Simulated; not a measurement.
## SrMg2AsN: complex band structure

Wanted: the relaxed cell of SrMg2AsN, its band edges and its decay constants. It is built by putting As for part of the N in the SrMg2N2 structure of space group P-3m1, with the volume rescaled by atomic radii. The parent structure comes from the Materials Project.

Main program and level: unnamed code; PBE DFT, plane waves, PAW files, in the first sound run; inputs show where later runs differ.

The structure was built from a prototype and need not be the compound's stable phase.

## (1) The structure

The structure is trigonal, space group P3m1 (No. 156). The conventional cell has a = 3.780 Å, b = 3.780 Å, c = 6.639 Å, α = 90.00°, β = 90.00°, γ = 120.00°. Sr has 3 As at 2.86 Å and 3 N at 2.86 Å nearest. Mg has 3 As at 2.26 Å and 1 N at 2.34 Å nearest. Nearest to Mg lie 3 N at 2.26 Å and 1 As at 2.34 Å. Nearest to N lie 4 Mg at 2.26 to 2.34 Å and 3 Sr at 2.86 Å. Nearest to As lie 4 Mg at 2.26 to 2.34 Å and 3 Sr at 2.86 Å. It derives from SrMg2N2. As for part of the N in the SrMg2N2 structure of space group P-3m1. Farther neighbours and most contacts between anions are not listed.

Structure file:

```cif
data_structure
_symmetry_space_group_name_H-M 'P 1'
_symmetry_Int_Tables_number 1
_cell_length_a 3.7801
_cell_length_b 3.7801
_cell_length_c 6.6395
_cell_angle_alpha 90.000
_cell_angle_beta 90.000
_cell_angle_gamma 120.000
_cell_volume 82.16
loop_
_atom_site_label
_atom_site_type_symbol
_atom_site_fract_x
_atom_site_fract_y
_atom_site_fract_z
_atom_site_occupancy
Sr1 Sr 0.00000 0.00000 0.50000 1
Mg2 Mg 0.66667 0.33333 0.86860 1
Mg3 Mg 0.33333 0.66667 0.13140 1
N4 N 0.66667 0.33333 0.22054 1
As5 As 0.33333 0.66667 0.77946 1
```

## (2) Relaxing the new crystal

The substituted atoms don't fit the parent's cell, so cell and atoms relax together. A small smearing keeps the run stable in case the gap closes on the way.

File input.yaml:

```yaml
crystal:
  lattice:
    - [3.7800920106, 0.0, 0.0]
    - [-1.8900460053, 3.2736557098, 0.0]
    - [0.0, 0.0, 6.6394915198]
  atoms:
    - { symbol: Sr, position: [0.0, 0.0, 0.5] }
    - { symbol: Mg, position: [0.6666666667, 0.3333333333, 0.868604] }
    - { symbol: Mg, position: [0.3333333333, 0.6666666667, 0.131396] }
    - { symbol: "N", position: [0.6666666667, 0.3333333333, 0.220537] }
    - { symbol: As, position: [0.3333333333, 0.6666666667, 0.779463] }
kpoints:
  mp_grid: { grid: [6, 6, 4] }
scf:
  occupations: { method: gaussian, width: 0.03 }
hamiltonian:
  xc: pbe
output:
  forces: true
  stress: true
relax:
  f_tol: 0.02
  max_steps: 60
  cell: {}
```

Started as:

```
dft run input.yaml --threads 2 --pin off --max-ram 4096MiB --backend cpu --events-out ev --progress --plain --runs-dir out
```

Numbers of over 12 decimals in the logs are rounded to 6 here.

The program printed:

```text
Engine: dft, aarch64-unknown-linux-gnu
Pseudopotentials: kind: paw
Pseudopotential: Sr, paw, valence charge 10, recommended cutoff 420 eV (normal), Sr.paw
Pseudopotential: Mg, paw, valence charge 10, recommended cutoff 420 eV (normal), Mg.paw
Pseudopotential: N, paw, valence charge 5, recommended cutoff 420 eV (normal), N.paw
Pseudopotential: As, paw, valence charge 15, recommended cutoff 420 eV (normal), As.paw
Functional definition: PBE
  parameter kappa = 0.804
  parameter beta = 0.066725
  exchange = pbe_x(kappa = kappa, mu = beta*pi^2/3)
  correlation = pbe_c(beta = beta)
Crystal: 5 atoms, lattice volume = 82.162 Å³
Basis set: ecut = 420 eV, 1607 PW (Γ), exchange–correlation on 54×54×90 points (8 copies of the dense FFT grid, shifted against one another)
Bands: 30, of which v1, the nominal top of the filled ones, is band 25 counted from 1 (24 counted from 0)
Symmetry: 6 space group operations
Space group: P3m1 (ITA 156), of the structure as read, at distance tolerance 4.3e-5 Å
k-points: 24 of 144 (time reversal used)
Non-local potential: Sr, projectors of the file, l = 0: 3, l = 1: 2, l = 2: 2
Non-local potential: Mg, projectors of the file, l = 0: 3, l = 1: 2, l = 2: 1
Non-local potential: N, projectors of the file, l = 0: 2, l = 1: 2, l = 2: 1
Non-local potential: As, projectors of the file, l = 0: 2, l = 1: 2, l = 2: 3, l = 3: 1
PAW form: soft (Blöchl's): semilocal exchange-correlation on the pseudo side does not see the compensation charge
PAW one-centre angular grid: Sr, 110 points (default); XC on 64 Gauss nodes
PAW one-centre angular grid: Mg, 110 points (default); XC on 64 Gauss nodes
PAW one-centre angular grid: N, 110 points (default); XC on 64 Gauss nodes
PAW one-centre angular grid: As, 590 points (default); XC on 64 Gauss nodes
Initial density: superposition of atomic densities (neutral atoms: chi_scale 0, normalization atom), corrected by the library's trained network
Initial wavefunctions: pseudopotential atomic-orbital guess
Functional: x = pbe(κ = 0.804, μ = 0.219515), c = pbe(β = 0.066725)
SCF iter   1: F=—  HF=-12633.121826 eV  |F-HF|=—  |Δ(HF+E_count)|=         —  Δρ=2.41e-3  dr2=1.13e-2  ethr=1.77e-3  ⟨swp⟩=8.7  Hψ=3636  notcnv=0
preconditioner: auto → Resta (q_TF=auto, 2.512 Å⁻¹)  ε∞=3.6  [insulator: Δε(μ)=1.102 eV  Ē_g=11.891 eV  σ=0.030 eV  W_gap=1.00  n_scr=22 (ndim 8)  ℏωp=19.2 eV  f_vac=0.000  D(μ)=0.00/eV (n_scr^D=0)  ε∞_Penn≈3.6]
SCF iter   2: F=—  HF=-12633.119072 eV  |F-HF|=—  |Δ(HF+E_count)|=   2.75e-3  Δρ=1.27e-3  dr2=2.97e-3  ethr=2.26e-5  ⟨swp⟩=2.0  Hψ=1418  notcnv=0  defer=23
SCF iter   3: F=—  HF=-12633.118311 eV  |F-HF|=—  |Δ(HF+E_count)|=   7.61e-4  Δρ=5.56e-4  dr2=6.29e-4  ethr=5.95e-6  ⟨swp⟩=2.1  Hψ=918  notcnv=0  defer=23
SCF iter   4: F=—  HF=-12633.118206 eV  |F-HF|=—  |Δ(HF+E_count)|=   1.05e-4  Δρ=2.58e-4  dr2=8.58e-5  ethr=1.26e-6  ⟨swp⟩=2.0  Hψ=960  notcnv=0  defer=23
SCF iter   5: F=—  HF=-12633.118229 eV  |F-HF|=—  |Δ(HF+E_count)|=   2.25e-5  Δρ=1.14e-4  dr2=2.47e-5  ethr=1.72e-7  ⟨swp⟩=2.0  Hψ=960  notcnv=0  defer=23
SCF iter   6: F=—  HF=-12633.118226 eV  |F-HF|=—  |Δ(HF+E_count)|=   2.52e-6  Δρ=4.18e-5  dr2=4.13e-6  ethr=4.94e-8  ⟨swp⟩=2.0  Hψ=781  notcnv=0  defer=23
SCF iter   7: F=—  HF=-12633.118226 eV  |F-HF|=—  |Δ(HF+E_count)|=   2.69e-7  Δρ=1.91e-5  dr2=6.30e-7  ethr=8.26e-9  ⟨swp⟩=2.0  Hψ=1102  notcnv=0  defer=23
SCF iter   8: F=-12633.118226 eV  HF=-12633.118226 eV  |F-HF|=3.74e-8  |Δ(HF+E_count)|=   1.13e-7  Δρ=6.34e-6  dr2=7.42e-8  ethr=2.00e-10  ⟨swp⟩=4.0  Hψ=3178  notcnv=0
SCF 1 converged in 8 iterations: F = -12633.118226 eV  dr2 = 7.42e-8
  greatest PAW one-centre occupation: 1.000 electrons in one spin orbital (limit 2), on the Mg atom at site 1 (counted from 0), in its partial waves of l = 1
relax step   1: F+E_penalty+E_count = -12633.11822573 eV  Δ(F+E_penalty+E_count) = +0.000e0 eV  max|allowed force component| = 3.073e0 eV/Å  Δτ_max = 0.0000 Å  P = +23.474 GPa  Ω = 82.162 Å³  (8 SCF iters, dr2 threshold 1.00e-7 eV, accepted)
Crystal: 5 atoms, lattice volume = 88.639 Å³
Basis set: ecut = 420 eV, 1727 PW (Γ), exchange–correlation on 54×54×90 points (8 copies of the dense FFT grid, shifted against one another)
Initial density: handed on by an earlier stage of this run
Initial wavefunctions: those handed on with the density
iter 1 solved again at ethr=4.80e-4 eV; its pass at ethr=3.10e-3 eV (dr2=2.40e-1 eV) is discarded
SCF iter   1: F=—  HF=-12634.589790 eV  |F-HF|=—  |Δ(HF+E_count)|=         —  Δρ=1.19e-2  dr2=2.27e-1  ethr=4.80e-4  ⟨swp⟩=1.0  Hψ=4211  notcnv=0
preconditioner: auto → Resta (q_TF=auto, 2.480 Å⁻¹)  ε∞=3.5  [insulator: Δε(μ)=0.613 eV  Ē_g=11.714 eV  σ=0.030 eV  W_gap=1.00  n_scr=22 (ndim 8)  ℏωp=18.5 eV  f_vac=0.006  D(μ)=0.00/eV (n_scr^D=0)  ε∞_Penn≈3.5]
SCF iter   2: F=—  HF=-12634.546074 eV  |F-HF|=—  |Δ(HF+E_count)|=   4.37e-2  Δρ=6.00e-3  dr2=3.43e-2  ethr=4.55e-4  ⟨swp⟩=3.0  Hψ=1029  notcnv=0
SCF iter   3: F=—  HF=-12634.542042 eV  |F-HF|=—  |Δ(HF+E_count)|=   4.03e-3  Δρ=3.47e-3  dr2=1.18e-2  ethr=6.86e-5  ⟨swp⟩=3.0  Hψ=1325  notcnv=0  defer=11
SCF iter   4: F=—  HF=-12634.540456 eV  |F-HF|=—  |Δ(HF+E_count)|=   1.59e-3  Δρ=9.83e-4  dr2=8.00e-4  ethr=2.36e-5  ⟨swp⟩=2.0  Hψ=1106  notcnv=0  defer=11
SCF iter   5: F=—  HF=-12634.540612 eV  |F-HF|=—  |Δ(HF+E_count)|=   1.57e-4  Δρ=2.18e-4  dr2=5.26e-5  ethr=1.60e-6  ⟨swp⟩=2.2  Hψ=1117  notcnv=0  defer=11
SCF iter   6: F=—  HF=-12634.540569 eV  |F-HF|=—  |Δ(HF+E_count)|=   4.27e-5  Δρ=6.01e-5  dr2=4.72e-6  ethr=1.05e-7  ⟨swp⟩=2.0  Hψ=1090  notcnv=0  defer=11
SCF iter   7: F=—  HF=-12634.540572 eV  |F-HF|=—  |Δ(HF+E_count)|=   2.07e-6  Δρ=2.74e-5  dr2=1.05e-6  ethr=9.45e-9  ⟨swp⟩=2.0  Hψ=1089  notcnv=0  defer=11
SCF iter   8: F=-12634.540571 eV  HF=-12634.540571 eV  |F-HF|=4.05e-8  |Δ(HF+E_count)|=   3.29e-7  Δρ=8.96e-6  dr2=6.86e-8  ethr=1.00e-9  ⟨swp⟩=5.0  Hψ=2978  notcnv=0
SCF 2 converged in 8 iterations: F = -12634.540571 eV  dr2 = 6.86e-8
  greatest PAW one-centre occupation: 1.000 electrons in one spin orbital (limit 2), on the Mg atom at site 1 (counted from 0), in its partial waves of l = 0
relax step   2: F+E_penalty+E_count = -12634.54057122 eV  Δ(F+E_penalty+E_count) = -1.422e0 eV  max|allowed force component| = 2.170e0 eV/Å  Δτ_max = 0.1966 Å  P = +11.023 GPa  Ω = 88.639 Å³  energy of the carried Pulay correction = -4.651e-3 eV  (8 SCF iters, dr2 threshold 5.00e-7 eV, accepted)
Crystal: 5 atoms, lattice volume = 95.645 Å³
Basis set: ecut = 420 eV, 1919 PW (Γ), exchange–correlation on 54×54×90 points (8 copies of the dense FFT grid, shifted against one another)
[...]
SCF iter   4: F=—  HF=-12635.033531 eV  |F-HF|=—  |Δ(HF+E_count)|=   2.21e-4  Δρ=2.28e-4  dr2=7.28e-5  ethr=1.78e-6  ⟨swp⟩=2.0  Hψ=1123  notcnv=0
SCF iter   5: F=—  HF=-12635.033340 eV  |F-HF|=—  |Δ(HF+E_count)|=   1.91e-4  Δρ=8.92e-5  dr2=1.06e-5  ethr=1.46e-7  ⟨swp⟩=2.0  Hψ=1192  notcnv=0
SCF iter   6: F=—  HF=-12635.033344 eV  |F-HF|=—  |Δ(HF+E_count)|=   4.69e-6  Δρ=3.33e-5  dr2=1.32e-6  ethr=2.12e-8  ⟨swp⟩=2.0  Hψ=1176  notcnv=0
SCF iter   7: F=-12635.033345 eV  HF=-12635.033345 eV  |F-HF|=6.98e-8  |Δ(HF+E_count)|=   5.50e-7  Δρ=9.55e-6  dr2=1.02e-7  ethr=1.00e-9  ⟨swp⟩=5.0  Hψ=2988  notcnv=0
SCF 3 converged in 7 iterations: F = -12635.033345 eV  dr2 = 1.02e-7
relax step   3: F+E_penalty+E_count = -12635.03334512 eV  Δ(F+E_penalty+E_count) = -4.928e-1 eV  max|allowed force component| = 8.631e-1 eV/Å  Δτ_max = 0.0855 Å  P = +2.973 GPa  Ω = 95.645 Å³  energy of the carried Pulay correction = -9.303e-3 eV  (7 SCF iters, dr2 threshold 5.00e-7 eV, accepted)
[... from here on, the SCF cycles and remarks between the steps are left out ...]
relax step   4: F+E_penalty+E_count = -12635.11659543 eV  Δ(F+E_penalty+E_count) = -8.325e-2 eV  max|allowed force component| = 2.810e-1 eV/Å  Δτ_max = 0.0456 Å  P = +0.171 GPa  Ω = 98.994 Å³  energy of the carried Pulay correction = -1.140e-2 eV  (6 SCF iters, dr2 threshold 5.00e-7 eV, accepted)
relax step   5: F+E_penalty+E_count = -12635.12520953 eV  Δ(F+E_penalty+E_count) = -8.614e-3 eV  max|allowed force component| = 1.059e-1 eV/Å  Δτ_max = 0.0308 Å  P = -0.040 GPa  Ω = 99.214 Å³  energy of the carried Pulay correction = -1.154e-2 eV  (6 SCF iters, dr2 threshold 5.00e-7 eV, accepted)
relax step   6: F+E_penalty+E_count = -12635.12623982 eV  Δ(F+E_penalty+E_count) = -1.030e-3 eV  max|allowed force component| = 2.851e-2 eV/Å  Δτ_max = 0.0133 Å  P = -0.077 GPa  Ω = 99.331 Å³  energy of the carried Pulay correction = -1.161e-2 eV  (6 SCF iters, dr2 threshold 5.00e-7 eV, accepted)
relax step   7: F+E_penalty+E_count = -12635.12649506 eV  Δ(F+E_penalty+E_count) = -2.552e-4 eV  max|allowed force component| = 6.361e-3 eV/Å  Δτ_max = 0.0031 Å  P = -0.028 GPa  Ω = 99.250 Å³  energy of the carried Pulay correction = -1.156e-2 eV  (6 SCF iters, dr2 threshold 5.11e-8 eV, accepted)
relax step   8: F+E_penalty+E_count = -12635.15580613 eV  Δ(F+E_penalty+E_count) = -2.931e-2 eV  max|allowed force component| = 7.103e-3 eV/Å  Δτ_max = 0.0000 Å  P = +0.347 GPa  Ω = 99.250 Å³  stress off target by 3.96e-1 GPa  SCF on the basis re-selected at this cell (its energy is not comparable with the rows above)  (7 SCF iters)
relax step   9: F+E_penalty+E_count = -12635.15615467 eV  Δ(F+E_penalty+E_count) = -3.485e-4 eV  max|allowed force component| = 1.259e-2 eV/Å  Δτ_max = 0.0039 Å  P = +0.057 GPa  Ω = 99.767 Å³  energy of the carried Pulay correction = -3.174e-4 eV  (6 SCF iters, dr2 threshold 3.93e-7 eV, accepted)
relax step  10: F+E_penalty+E_count = -12635.15614897 eV  Δ(F+E_penalty+E_count) = +5.704e-6 eV  max|allowed force component| = 2.499e-3 eV/Å  Δτ_max = 0.0016 Å  P = +0.003 GPa  Ω = 99.838 Å³  energy of the carried Pulay correction = -3.616e-4 eV  (6 SCF iters, dr2 threshold 1.12e-8 eV, accepted)
iter 1 solved again at ethr=3.88e-6 eV; its pass at ethr=3.10e-3 eV (dr2=1.94e-3 eV) is discarded
SCF iter   1: F=—  HF=-12635.156420 eV  |F-HF|=—  |Δ(HF+E_count)|=         —  Δρ=2.53e-5  dr2=1.02e-7  ethr=3.88e-6  ⟨swp⟩=3.2  Hψ=5240  notcnv=0
eigensolver tolerance schedule: the retry pair's looser diagonalisation over-reported the residual by 19032.64 of it (diagonalisation noise at an unbounded share of the residual, at the tolerance the schedule requests for it); recorded, not acted on — ethr = c·dr2/N_el stays at c = 1.0e-1
preconditioner: auto → Resta (q_TF=auto, 2.431 Å⁻¹)  ε∞=3.4  [insulator: Δε(μ)=0.139 eV  Ē_g=11.323 eV  σ=0.030 eV  W_gap=1.00  n_scr=22 (ndim 8)  ℏωp=17.4 eV  f_vac=0.005  D(μ)=0.00/eV (n_scr^D=0)  ε∞_Penn≈3.4]
SCF iter   2: F=—  HF=-12635.156472 eV  |F-HF|=—  |Δ(HF+E_count)|=   5.12e-5  Δρ=1.28e-5  dr2=2.73e-8  ethr=2.04e-10  ⟨swp⟩=4.2  Hψ=2298  notcnv=0
SCF iter   3: F=—  HF=-12635.156473 eV  |F-HF|=—  |Δ(HF+E_count)|=   8.82e-7  Δρ=7.56e-6  dr2=7.10e-9  ethr=5.46e-11  ⟨swp⟩=2.5  Hψ=1185  notcnv=0
SCF iter   4: F=—  HF=-12635.156473 eV  |F-HF|=—  |Δ(HF+E_count)|=   4.81e-7  Δρ=5.28e-7  dr2=7.03e-11  ethr=1.42e-11  ⟨swp⟩=2.0  Hψ=1270  notcnv=0
iter 5 did not close the SCF: its close was put off for the readings that it lacked (scf_convergence_deferred on its scf_iter line)
SCF iter   5: F=-12635.156473 eV  HF=-12635.156473 eV  |F-HF|=1.27e-11  |Δ(HF+E_count)|=   1.61e-9  Δρ=1.64e-7  dr2=2.35e-11  ethr=1.00e-12  ⟨swp⟩=2.0  Hψ=1032  notcnv=0
SCF iter   6: F=-12635.156473 eV  HF=-12635.156473 eV  |F-HF|=3.64e-12  |Δ(HF+E_count)|=  1.82e-12  Δρ=7.25e-8  dr2=5.52e-12  ethr=1.00e-12  ⟨swp⟩=3.9  Hψ=2564  notcnv=0
SCF 11 converged in 6 iterations: F = -12635.156473 eV  dr2 = 5.52e-12
relax step  11: F+E_penalty+E_count = -12635.15647301 eV  Δ(F+E_penalty+E_count) = -3.240e-4 eV  max|allowed force component| = 2.478e-3 eV/Å  Δτ_max = 0.0000 Å  P = +0.004 GPa  Ω = 99.838 Å³  stress off target by 5.91e-3 GPa  SCF on the basis re-selected at this cell (its energy is not comparable with the rows above)  (6 SCF iters)
basis re-selected at this cell: Δ(F+E_penalty+E_count) = -3.240e-4 eV, ΔP = +0.001 GPa vs the last step (what re-selecting the basis moved, of the pressure what is left beyond the Pulay correction that the steps carried, after the strain that the cell walked since its last selection, with what the two solves' SCF thresholds leave and, on support functions, any second-order correction that the steps lacked; it is no m [...]
SCF converged after 6 iterations
Free energy (F): -12635.156473 eV
Harris-Foulkes:  -12635.156473 eV  (|F-HF|=3.64e-12)
Internal energy: -12635.156471 eV  (E = F + TS)
E sigma→0 (E₀):  -12635.156472 eV
Entropy (-TS):   -0.000002 eV (-0.000 meV/atom)
Fermi energy:    7.956547 eV
--- Per-component energies (eV) ---
  E_band       = -993.732437
  E_kinetic    = 629.220092
  E_local      = -6061.509313  (includes V_loc(G=0)·N_el)
  E_nonlocal   = -232.823793
  E_hartree    = 2473.963654
  E_xc         = -372.444402
  E_vxc        = -394.958827  (∫ρ·V_xc dr)
  E_paw        = -5240.470719  (= ΣΔE_a)
  E_vpaw       = 118.412014  (= ΣTr[D̂ρ^β])
  E_aug_tail   = 0.000093  (compensation charges beyond the density's cutoff)
  E_ewald      = -3831.092083
  E_smearing   = -0.000002  (= −TS)
  E_closure    = 0.000000  (closes the sum)
  Σ components = -12635.156473   (vs F -12635.156473, Δ=0.00e0)
--- Forces (eV/Å), atoms counted from 1 ---
  atom   1  Sr     0.00000000    -0.00000000    -0.00205562
  atom   2  Mg     0.00000000    -0.00000000     0.00247854
  atom   3  Mg     0.00000000     0.00000000    -0.00079944
  atom   4  N      0.00000000    -0.00000000     0.00069563
  atom   5  As     0.00000000     0.00000000    -0.00031489
  max |Σ_I F_I| component: 4.21e-6 eV/Å
--- Stress (GPa, compression-positive) ---
        0.005906       0.000000      -0.000000
       -0.000000       0.005906      -0.000000
       -0.000000      -0.000000      -0.000483
  P = ⅓ Tr σ = 0.0038 GPa (0.038 kbar)
--- Relaxed structure (9 steps of the walk, 9 accepted, 2 SCFs on fresh bases) ---
  F+E_penalty+E_count = -12635.15647301 eV   max|allowed force component| = 2.478e-3 eV/Å   (the final SCF, on the basis selected at the relaxed cell)
  cell:  # Å, volume = 99.8383 Å³
    - [4.086364, 0, 1.6904683903711888e-17]
    - [-2.043182, 3.538895, -8.452341951855958e-18]
    - [2.9692003556855183e-17, 0, 6.903869]
  atoms:
    - { symbol: Sr, position: [-1.8209736343931584e-18, 0, 0.471986] }
    - { symbol: Mg, position: [0.666667, 0.333333, 0.904424] }
    - { symbol: Mg, position: [0.333333, 0.666667, 0.148026] }
    - { symbol: N, position: [0.666667, 0.333333, 0.218877] }
    - { symbol: As, position: [0.333333, 0.666667, 0.756687] }
```

Run time: 26 s. Hardware: 2 threads of Arm Neoverse V2, shared host; peak memory 0.38 GiB; 50 s of CPU time.

Step by step:

```csv
step,energy less that of the first step (eV),largest force component (eV/Å),pressure (GPa),volume (Å³)
1,0.0000,3.0731,23.47,82.16
2,-1.4223,2.1705,11.02,88.64
3,-1.9151,0.8631,2.97,95.65
4,-1.9984,0.2810,0.17,98.99
5,-2.0070,0.1059,-0.04,99.21
6,-2.0080,0.0285,-0.08,99.33
7,-2.0083,0.0064,-0.03,99.25
8*,-2.0376,0.0071,0.35,99.25
9,-2.0379,0.0126,0.06,99.77
10,-2.0379,0.0025,0.00,99.84
11*,-2.0382,0.0025,0.00,99.84
```

Relaxation steps marked * repeat the geometry before them on a plane-wave basis chosen anew for their cell, so energy and pressure can jump there.

The run keeps the 6 symmetry operations that it works with, so distortions that break them were not tested.

```csv
"conventional cell, symmetrised",before,after,change
a (Å),3.780,4.086,+8.1 %
b (Å),3.780,4.086,+8.1 %
c (Å),6.639,6.904,+4.0 %
volume (Å³/atom),16.43,19.97,+21.5 %
```

The atoms that moved most (Å, as changes of fractional coordinates times the final cell):

```csv
atom,dx,dy,dz,length
Mg2,0.000,0.000,0.247,0.247
Sr1,0.000,0.000,-0.193,0.193
As5,0.000,0.000,-0.157,0.157
Mg3,0.000,0.000,0.115,0.115
N4,0.000,0.000,-0.011,0.011
```

The relaxed structure:

```cif
data_structure
_symmetry_space_group_name_H-M 'P 1'
_symmetry_Int_Tables_number 1
_cell_length_a 4.0864
_cell_length_b 4.0864
_cell_length_c 6.9039
_cell_angle_alpha 90.000
_cell_angle_beta 90.000
_cell_angle_gamma 120.000
_cell_volume 99.84
loop_
_atom_site_label
_atom_site_type_symbol
_atom_site_fract_x
_atom_site_fract_y
_atom_site_fract_z
_atom_site_occupancy
Sr1 Sr 0.00000 0.00000 0.47199 1
Mg2 Mg 0.66667 0.33333 0.90442 1
Mg3 Mg 0.33333 0.66667 0.14803 1
N4 N 0.66667 0.33333 0.21888 1
As5 As 0.33333 0.66667 0.75669 1
```

This step gave:

```yaml
free_energy: -12635.1565 eV
fermi_energy: 7.957 eV
pressure: 0.003777 GPa
```

The largest force component on a free atom ends at 0.0025 eV/Å.

## (3) Band edges

The energy window and the wavevectors of the next steps follow from the band edges, so these are searched first, off the mesh as well.

File input.yaml:

```yaml
crystal:
  lattice:
    - [4.0863640766, 0.0, 0.0]
    - [-2.0431820383, 3.5388950994, 0.0]
    - [0.0, 0.0, 6.903869466]
  atoms:
    - { symbol: Sr, position: [0.0, 0.0, 0.4719855414] }
    - { symbol: Mg, position: [0.6666666667, 0.3333333333, 0.9044243109] }
    - { symbol: Mg, position: [0.3333333333, 0.6666666667, 0.1480256109] }
    - { symbol: "N", position: [0.6666666667, 0.3333333333, 0.2188772793] }
    - { symbol: As, position: [0.3333333333, 0.6666666667, 0.7566872575] }
kpoints:
  mp_grid: { grid: [8, 8, 4] }
  band_path: { path: [VBM, CBM], npoints: 30 }
scf:
  occupations: { method: fixed }
hamiltonian:
  xc: pbe
output:
  eigenvalues: true
  write_potential: true
  write_density: true
  volumetric_format: npy
```

The program printed:

```text
[...]
Crystal: 5 atoms, lattice volume = 99.838 Å³
Basis set: ecut = 420 eV, 1955 PW (Γ)
Bands: 30, of which v1, the nominal top of the filled ones, is band 25 counted from 1 (24 counted from 0)
Symmetry: 6 space group operations
[...]
k-points: 35 of 256 (time reversal used)
[...]
SCF iter   1: F=—  HF=-12635.170583 eV  |F-HF|=—  |Δ(HF+E_count)|=         —  Δρ=2.33e-3  dr2=2.68e-2  ethr=1.77e-3  ⟨swp⟩=5.1  Hψ=4110  notcnv=0  defer=73
[...]
SCF iter   8: F=-12635.161879 eV  HF=-12635.161879 eV  |F-HF|=1.08e-9  |Δ(HF+E_count)|=   3.84e-8  Δρ=3.64e-6  dr2=1.49e-8  ethr=2.00e-10  ⟨swp⟩=11.1  Hψ=4807  notcnv=0
SCF 1 converged in 8 iterations: F = -12635.161879 eV  dr2 = 1.49e-8
[...]
NSCF: frozen V_eff on 34 k-points
[...]
SCF converged after 8 iterations
Free energy (F): -12635.161879 eV
[...]
Internal energy: -12635.161879 eV  (E = F + TS)
E sigma→0 (E₀):  -12635.161879 eV
Fermi energy:    7.880849 eV
[...]
--- Band table (eV; the first three rows and the last of 35) ---
  k-point 0: bands = [... 21 lower, 6.2419, 7.1119, 7.8808, 7.8808, 8.0241, 10.9026, 11.5620, 11.7203, ... 1 higher]
  k-point 1: bands = [... 21 lower, 6.2698, 6.2698, 7.8050, 7.8050, 8.9500, 10.8430, 11.5591, 11.5784, ... 1 higher]
  k-point 2: bands = [... 21 lower, 6.2998, 6.2998, 7.7294, 7.7294, 9.6544, 10.7068, 11.4653, 11.4653, ... 1 higher]
  k-point 34: bands = [... 21 lower, 5.1415, 5.7033, 6.1811, 6.4509, 10.1248, 10.7236, 11.4735, 12.6787, ... 1 higher]
```

Run time: 12 s. Hardware: 2 threads; peak memory 0.37 GiB.

The column dr2 measures how far the density is from self-consistency, as an energy; F and HF (Harris–Foulkes) agree once it is small.

This step gave:

- free energy: -12635.1619 eV
- Fermi energy: 7.881 eV
- gap on the k-mesh: 0.1433 eV
- gap on path: 0.1433 eV, by band count; negative where bands overlap
- direct gap on path: 0.1433 eV
- edge places on path: 0, 0 1/A along the path

Levels at VBM (eV): -4.10, -1.64, -1.64, -0.77, 0.00, 0.00, 0.14, 3.02, 3.68, 3.84, 3.84.

The searched edges give 0.143 eV, as on the mesh.

(Continued in part 2 of 3.)

[Logs are printed without paths, hosts, clocks, repeated set-up lines and the standing remarks that a program may print on its own settings, such as how far it seeks lower states.]

[Hosts, paths, dates, database ids (printed as entryN), source tags and the programs' standing remarks are cut or masked in the printed files.]
